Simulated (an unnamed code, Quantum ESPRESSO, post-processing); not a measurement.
# Charging Zr(0001), 4 layers, one monolayer of Na on fcc sites, part 4 of 6

Aim: potential against charge for Zr(0001), 4 layers, one monolayer of Na on fcc sites facing a metal electrode, and the capacitance that follows.

Quantum ESPRESSO 7.5; plane-wave DFT, PBE, GBRV ultrasoft pseudopotentials; geometry by the unnamed code with PAW datasets.

So far. Step 5 (SCF with pw.x): The electrode's potential over the Fermi level goes from 1.862 to 2.984 eV, the far face's from 4.168 to 4.168 eV. Step 6 (Ground state: charge 0.0136 e): The electrode's potential over the Fermi level goes from 2.984 to 4.174 eV, the far face's from 4.168 to 4.176 eV.

## (7) Ground state: charge 0.0271 e

Input file q4.in:

```
&control
  prefix = 'q4'
  outdir = './out'
  pseudo_dir = './pseudo'
  calculation = 'scf'
  tprnfor = .true.
/
&system
  ibrav = 0
  nat = 5
  ntyp = 2
  ecutwfc = 40
  ecutrho = 200
  occupations = 'smearing'
  smearing = 'mv'
  degauss = 0.02
  assume_isolated = 'esm'
  esm_bc = 'bc3'
  tot_charge = 0.0271
/
&electrons
  conv_thr = 1e-08
  mixing_beta = 0.4
  electron_maxstep = 120
  mixing_mode = 'local-TF'
  startingpot = 'file'
/
ATOMIC_SPECIES
  Zr  91.2240  zr_pbe_v1.uspp.F.UPF
  Na  22.9898  na_pbe_v1.5.uspp.F.UPF
CELL_PARAMETERS angstrom
  3.22999999998630 0.00000000000000 0.00000000000000
  1.61499999999315 2.79726205421187 0.00000000000000
  0.00000000000000 0.00000000000000 25.71808500000000
ATOMIC_POSITIONS crystal
  Zr  0.666666666667 0.666666666667 -0.185556790088
  Zr  -0.000000000000 -0.000000000000 -0.085522320188
  Zr  0.666666666667 0.666666666667 0.017015882263
  Zr  -0.000000000000 -0.000000000000 0.114954678093
  Na  0.333333333333 0.333333333333 0.230077989858
K_POINTS automatic
  12 12 1 0 0 0
```

The run is started by

```bash
cp -r out/q3.save out/q4.save
OMP_NUM_THREADS=1 mpirun -n 4 pw.x -nk 4 -in q4.in > q4.out
```

The log of the run:

```text
[banner, memory and clock lines left out]
Program PWSCF v.7.5 starts
[...]
Message from routine setup:
[...]
number of electrons       =        56.97
     number of Kohn-Sham states=           34
     kinetic-energy cutoff     =      40.0000  Ry
     charge density cutoff     =     200.0000  Ry
[...]
number of k points=    19  Marzari-Vanderbilt smearing, width (Ry)=  0.0200
[...]
Dense  grid:    74985 G-vectors     FFT dimensions: (  27,  27, 225)
[...]
The initial density is read from file :
[...]
negative rho (up, down):  2.460E-01 0.000E+00
     Starting wfcs are   57 randomized atomic wfcs
[...]
negative rho (up, down):  2.470E-01 0.000E+00
[...]
estimated scf accuracy    <       4.18092571 Ry
[...]
negative rho (up, down):  2.466E-01 0.000E+00
[...]
estimated scf accuracy    <       0.26139102 Ry
[...]
negative rho (up, down):  2.463E-01 0.000E+00
[...]
estimated scf accuracy    <       0.12922502 Ry
[...]
negative rho (up, down):  2.461E-01 0.000E+00
[...]
estimated scf accuracy    <       0.07608432 Ry
[...]
negative rho (up, down):  2.461E-01 0.000E+00
[...]
estimated scf accuracy    <       1.52270383 Ry
[...]
negative rho (up, down):  2.460E-01 0.000E+00
[...]
estimated scf accuracy    <       0.00489523 Ry
[...]
negative rho (up, down):  2.460E-01 0.000E+00
[...]
estimated scf accuracy    <       0.02337352 Ry
[...]
negative rho (up, down):  2.459E-01 0.000E+00
[...]
estimated scf accuracy    <       0.02512419 Ry
[...]
negative rho (up, down):  2.458E-01 0.000E+00
[...]
estimated scf accuracy    <       0.07532671 Ry
[...]
negative rho (up, down):  2.458E-01 0.000E+00
[...]
estimated scf accuracy    <       0.04528503 Ry
[...]
negative rho (up, down):  2.458E-01 0.000E+00
[...]
estimated scf accuracy    <       0.02916700 Ry
[...]
negative rho (up, down):  2.459E-01 0.000E+00
[...]
estimated scf accuracy    <       0.00337551 Ry
[...]
negative rho (up, down):  2.459E-01 0.000E+00
[...]
estimated scf accuracy    <       0.00027794 Ry
[...]
negative rho (up, down):  2.459E-01 0.000E+00
[...]
estimated scf accuracy    <       0.00306207 Ry
[...]
negative rho (up, down):  2.459E-01 0.000E+00
[...]
estimated scf accuracy    <       0.00102659 Ry
[...]
negative rho (up, down):  2.459E-01 0.000E+00
[...]
estimated scf accuracy    <       0.00032687 Ry
[...]
negative rho (up, down):  2.460E-01 0.000E+00
[...]
estimated scf accuracy    <       0.00004220 Ry
[...]
negative rho (up, down):  2.460E-01 0.000E+00
[...]
estimated scf accuracy    <       0.00026970 Ry
[...]
negative rho (up, down):  2.459E-01 0.000E+00
[...]
estimated scf accuracy    <       0.00011073 Ry
[...]
negative rho (up, down):  2.459E-01 0.000E+00
[...]
estimated scf accuracy    <       0.00004860 Ry
[...]
negative rho (up, down):  2.460E-01 0.000E+00
[...]
estimated scf accuracy    <       0.00001136 Ry
[...]
negative rho (up, down):  2.460E-01 0.000E+00
[...]
estimated scf accuracy    <       0.00000444 Ry
[...]
negative rho (up, down):  2.460E-01 0.000E+00
[...]
estimated scf accuracy    <       0.00000737 Ry
[...]
negative rho (up, down):  2.460E-01 0.000E+00
[...]
estimated scf accuracy    <       0.00000760 Ry
[...]
negative rho (up, down):  2.460E-01 0.000E+00
[...]
estimated scf accuracy    <       0.00000937 Ry
[...]
negative rho (up, down):  2.460E-01 0.000E+00
[...]
estimated scf accuracy    <       0.00000642 Ry
[...]
negative rho (up, down):  2.460E-01 0.000E+00
[...]
estimated scf accuracy    <       0.00000394 Ry
[...]
negative rho (up, down):  2.460E-01 0.000E+00
[...]
estimated scf accuracy    <       0.00000339 Ry
[...]
negative rho (up, down):  2.460E-01 0.000E+00
[...]
estimated scf accuracy    <       0.00000367 Ry
[...]
negative rho (up, down):  2.460E-01 0.000E+00
[...]
estimated scf accuracy    <       0.00000378 Ry
[...]
negative rho (up, down):  2.460E-01 0.000E+00
[...]
estimated scf accuracy    <       0.00000353 Ry
[...]
negative rho (up, down):  2.460E-01 0.000E+00
[...]
estimated scf accuracy    <       0.00000118 Ry
[...]
negative rho (up, down):  2.460E-01 0.000E+00
[...]
estimated scf accuracy    <       0.00000073 Ry
[...]
negative rho (up, down):  2.460E-01 0.000E+00
[...]
estimated scf accuracy    <       0.00000031 Ry
[...]
negative rho (up, down):  2.460E-01 0.000E+00
[...]
estimated scf accuracy    <       0.00000177 Ry
[...]
negative rho (up, down):  2.460E-01 0.000E+00
[...]
estimated scf accuracy    <       0.00000005 Ry
[...]
negative rho (up, down):  2.460E-01 0.000E+00
[...]
estimated scf accuracy    <       0.00000007 Ry
[...]
negative rho (up, down):  2.460E-01 0.000E+00
[...]
estimated scf accuracy    <       0.00000001 Ry
[...]
negative rho (up, down):  2.460E-01 0.000E+00
[...]
estimated scf accuracy    <       0.00000003 Ry
[...]
negative rho (up, down):  2.460E-01 0.000E+00
[...]
the Fermi energy is    -5.4057 ev
!    total energy              =    -491.83123115 Ry
     estimated scf accuracy    <          3.8E-09 Ry
     smearing contrib. (-TS)   =      -0.00120493 Ry
     internal energy E=F+TS    =    -491.83002623 Ry
[...]
one-electron contribution =  -50694.60684543 Ry
     hartree contribution      =   25329.38835016 Ry
     xc contribution           =     -85.24875450 Ry
     ewald contribution        =   24958.63722355 Ry
     convergence has been achieved in  40 iterations
     negative rho (up, down):  2.460E-01 0.000E+00
[...]
Total force =     0.024580     Total SCF correction =     0.000244
[...]
```

Hardware: 4 MPI ranks of Arm Neoverse V2, shared host.

This step gave:

```
Fermi energy                                                   : -5.406 eV
vacuum line at the lower end of the cell, over the Fermi level : 4.164 eV
slope of the potential above                                   : 0.5433 eV/Å
vacuum line at the upper end of the cell, over the Fermi level : 5.406 eV
```

The electrode's potential over the Fermi level goes from 4.174 to 5.406 eV, the far face's from 4.176 to 4.164 eV.

## (8) SCF with pw.x: charge 0.0542 e

q5.in is the input of step 7 with these lines changed:

```diff
@@ -1,3 +1,3 @@
 &control
-  prefix = 'q4'
+  prefix = 'q5'
   outdir = './out'
@@ -18,3 +18,3 @@
   esm_bc = 'bc3'
-  tot_charge = 0.0271
+  tot_charge = 0.0542
 /
```

The run is started by

```bash
cp -r out/q4.save out/q5.save
OMP_NUM_THREADS=1 mpirun -n 4 pw.x -nk 4 -in q5.in > q5.out
```

The log of the run:

```text
[banner, memory and clock lines left out]
Program PWSCF v.7.5 starts
[...]
Message from routine setup:
[...]
number of electrons       =        56.95
     number of Kohn-Sham states=           34
     kinetic-energy cutoff     =      40.0000  Ry
     charge density cutoff     =     200.0000  Ry
[...]
number of k points=    19  Marzari-Vanderbilt smearing, width (Ry)=  0.0200
[...]
Dense  grid:    74985 G-vectors     FFT dimensions: (  27,  27, 225)
[...]
The initial density is read from file :
[...]
negative rho (up, down):  2.459E-01 0.000E+00
     Starting wfcs are   57 randomized atomic wfcs
[...]
negative rho (up, down):  2.482E-01 0.000E+00
[...]
estimated scf accuracy    <      13.19625428 Ry
[...]
negative rho (up, down):  2.482E-01 0.000E+00
[...]
estimated scf accuracy    <       0.98179940 Ry
[...]
negative rho (up, down):  2.476E-01 0.000E+00
[...]
estimated scf accuracy    <       0.29150419 Ry
[...]
negative rho (up, down):  2.466E-01 0.000E+00
[...]
estimated scf accuracy    <       0.20685688 Ry
[...]
negative rho (up, down):  2.466E-01 0.000E+00
[...]
estimated scf accuracy    <       7.22809607 Ry
[...]
negative rho (up, down):  2.466E-01 0.000E+00
[...]
estimated scf accuracy    <       0.03915473 Ry
[...]
negative rho (up, down):  2.466E-01 0.000E+00
[...]
estimated scf accuracy    <       0.05597772 Ry
[...]
negative rho (up, down):  2.465E-01 0.000E+00
[...]
estimated scf accuracy    <       0.05536751 Ry
[...]
negative rho (up, down):  2.462E-01 0.000E+00
[...]
estimated scf accuracy    <       0.04959450 Ry
[...]
negative rho (up, down):  2.460E-01 0.000E+00
[...]
estimated scf accuracy    <       0.07467394 Ry
[...]
negative rho (up, down):  2.460E-01 0.000E+00
[...]
estimated scf accuracy    <       0.14183404 Ry
[...]
negative rho (up, down):  2.460E-01 0.000E+00
[...]
estimated scf accuracy    <       0.06488467 Ry
[...]
negative rho (up, down):  2.460E-01 0.000E+00
[...]
estimated scf accuracy    <       0.24202759 Ry
[...]
negative rho (up, down):  2.458E-01 0.000E+00
[...]
estimated scf accuracy    <       0.12115883 Ry
[...]
negative rho (up, down):  2.458E-01 0.000E+00
[...]
estimated scf accuracy    <       0.12999474 Ry
[...]
negative rho (up, down):  2.462E-01 0.000E+00
[...]
estimated scf accuracy    <       0.04181539 Ry
[...]
negative rho (up, down):  2.462E-01 0.000E+00
[...]
estimated scf accuracy    <       0.02020157 Ry
[...]
negative rho (up, down):  2.464E-01 0.000E+00
[...]
estimated scf accuracy    <       0.01425106 Ry
[...]
negative rho (up, down):  2.488E-01 0.000E+00
[...]
estimated scf accuracy    <       0.03029345 Ry
[...]
negative rho (up, down):  2.480E-01 0.000E+00
[...]
estimated scf accuracy    <       0.01209536 Ry
[...]
negative rho (up, down):  2.480E-01 0.000E+00
[...]
estimated scf accuracy    <       0.00079090 Ry
[...]
negative rho (up, down):  2.475E-01 0.000E+00
[...]
estimated scf accuracy    <       0.00061681 Ry
[...]
negative rho (up, down):  2.477E-01 0.000E+00
[...]
estimated scf accuracy    <       0.00150210 Ry
[...]
negative rho (up, down):  2.482E-01 0.000E+00
[...]
estimated scf accuracy    <       0.00103671 Ry
[...]
negative rho (up, down):  2.476E-01 0.000E+00
[...]
estimated scf accuracy    <       0.00159598 Ry
[...]
negative rho (up, down):  2.464E-01 0.000E+00
[...]
estimated scf accuracy    <       0.00013994 Ry
[...]
negative rho (up, down):  2.471E-01 0.000E+00
[...]
estimated scf accuracy    <       0.00068876 Ry
[...]
negative rho (up, down):  2.472E-01 0.000E+00
[...]
estimated scf accuracy    <       0.00005972 Ry
[...]
negative rho (up, down):  2.472E-01 0.000E+00
[...]
estimated scf accuracy    <       0.00010252 Ry
[...]
negative rho (up, down):  2.469E-01 0.000E+00
[...]
estimated scf accuracy    <       0.00006126 Ry
[...]
negative rho (up, down):  2.464E-01 0.000E+00
[...]
estimated scf accuracy    <       0.00001593 Ry
[...]
negative rho (up, down):  2.462E-01 0.000E+00
[...]
estimated scf accuracy    <       0.00000317 Ry
[...]
negative rho (up, down):  2.462E-01 0.000E+00
[...]
estimated scf accuracy    <       0.00000273 Ry
[...]
negative rho (up, down):  2.461E-01 0.000E+00
[...]
estimated scf accuracy    <       0.00000109 Ry
[...]
negative rho (up, down):  2.461E-01 0.000E+00
[...]
estimated scf accuracy    <       0.00000361 Ry
[...]
negative rho (up, down):  2.461E-01 0.000E+00
[...]
estimated scf accuracy    <       0.00000063 Ry
[...]
negative rho (up, down):  2.461E-01 0.000E+00
[...]
estimated scf accuracy    <       0.00000011 Ry
[...]
negative rho (up, down):  2.461E-01 0.000E+00
[...]
estimated scf accuracy    <       0.00000007 Ry
[...]
negative rho (up, down):  2.461E-01 0.000E+00
[...]
estimated scf accuracy    <       0.00000002 Ry
[...]
negative rho (up, down):  2.461E-01 0.000E+00
[...]
the Fermi energy is    -8.0070 ev
!    total energy              =    -491.81781334 Ry
     estimated scf accuracy    <          7.7E-09 Ry
     smearing contrib. (-TS)   =      -0.00108401 Ry
     internal energy E=F+TS    =    -491.81672933 Ry
[...]
one-electron contribution =  -50683.66625262 Ry
     hartree contribution      =   25318.45408749 Ry
     xc contribution           =     -85.24178775 Ry
     ewald contribution        =   24958.63722355 Ry
     convergence has been achieved in  40 iterations
     negative rho (up, down):  2.461E-01 0.000E+00
[...]
Total force =     0.024460     Total SCF correction =     0.000476
[...]
```

This step gave:

* Fermi energy: -8.007 eV
* vacuum line at the lower end of the cell, over the Fermi level: 4.162 eV
* slope of the potential above: 1.087 eV/Å
* vacuum line at the upper end of the cell, over the Fermi level: 8.008 eV

The electrode's potential over the Fermi level goes from 5.406 to 8.008 eV, the far face's from 4.164 to 4.162 eV.

Gauss's law asks for a slope of 180.95 q/A = 1.085 eV/Å in the gap; the run gives 1.087.

Each curve counts from the Fermi level of its own run.

The potential energy (potential at -0.0271 e) oscillates, so the rows of the table below give means over windows of 2.62 Å about each position, cut where the curve ends. Its maxima inside the range that stand out by 2 % of the span (Å: eV): -3.4: -0.150, -0.9: 0.0633, 1.7: -0.545, 4.6: 1.79, 5.9: 32.0, 8.7: 2.73. Its minima: -4.8: -26.8, -2.2: -26.6, 0.5: -26.6, 3.0: -26.7, 5.1: 0.224, 6.7: -0.680.

The runs together. Potential energy against z; means over each step:

```csv
z (Å),potential at -0.0271 e (eV),potential at -0.0136 e (eV),potential at 0 e (eV),potential at 0.0136 e (eV),potential at 0.0271 e (eV),potential at 0.0542 e (eV)
-11.49,4.18,4.17,4.17,4.18,4.16,4.16
-8.87,4.15,4.14,4.14,4.15,4.14,4.14
-6.25,-2.07,-2.08,-2.07,-2.06,-2.08,-2.08
-3.63,-11.2,-11.2,-11.2,-11.2,-11.2,-11.2
-1.01,-10.6,-10.6,-10.6,-10.6,-10.6,-10.6
1.61,-11.8,-11.8,-11.8,-11.8,-11.8,-11.8
4.23,-4.23,-4.24,-4.25,-4.25,-4.26,-4.27
6.85,9.55,9.51,9.47,9.44,9.41,9.36
9.47,2.47,2.65,2.89,3.19,3.52,4.31
12.09,1.42,2.15,2.98,3.88,4.83,6.85
```

## (9) Potential against charge, and the capacitance

This step gave:

| Property | Result |
| --- | --- |
| mean capacitance (straight-line fit) | 2.003 μF/cm² |
| effective gap ε₀/C | 4.421 Å |

Table of electrode's potential less the Fermi level by charge of the slab:

```csv
charge of the slab (1e13 e/cm²),electrode's potential less the Fermi level (eV)
-3.00,0.847
-1.51,1.86
0.00,2.98
1.51,4.17
3.00,5.41
6.00,8.01
```

Differential capacitance against charge of the slab:

```csv
charge of the slab (1e13 e/cm²),differential capacitance (μF/cm²)
-2.25,2.36
-0.75,2.15
0.75,2.03
2.25,1.94
4.50,1.85
```

[end of part 4 of 6]

[Logs are printed without paths, hosts, clocks, repeated set-up lines and the standing remarks that a program may print on its own settings, such as how far it seeks lower states.]

[Hosts, paths, dates, database ids (printed as entryN), source tags and the programs' standing remarks are cut or masked in the printed files.]

[Maps of the electrostatic potential energy from the unnamed code leave out the sawtooth potential of an applied field or a dipole correction, so their vacuum need not be flat; planar profiles and work functions include it.]
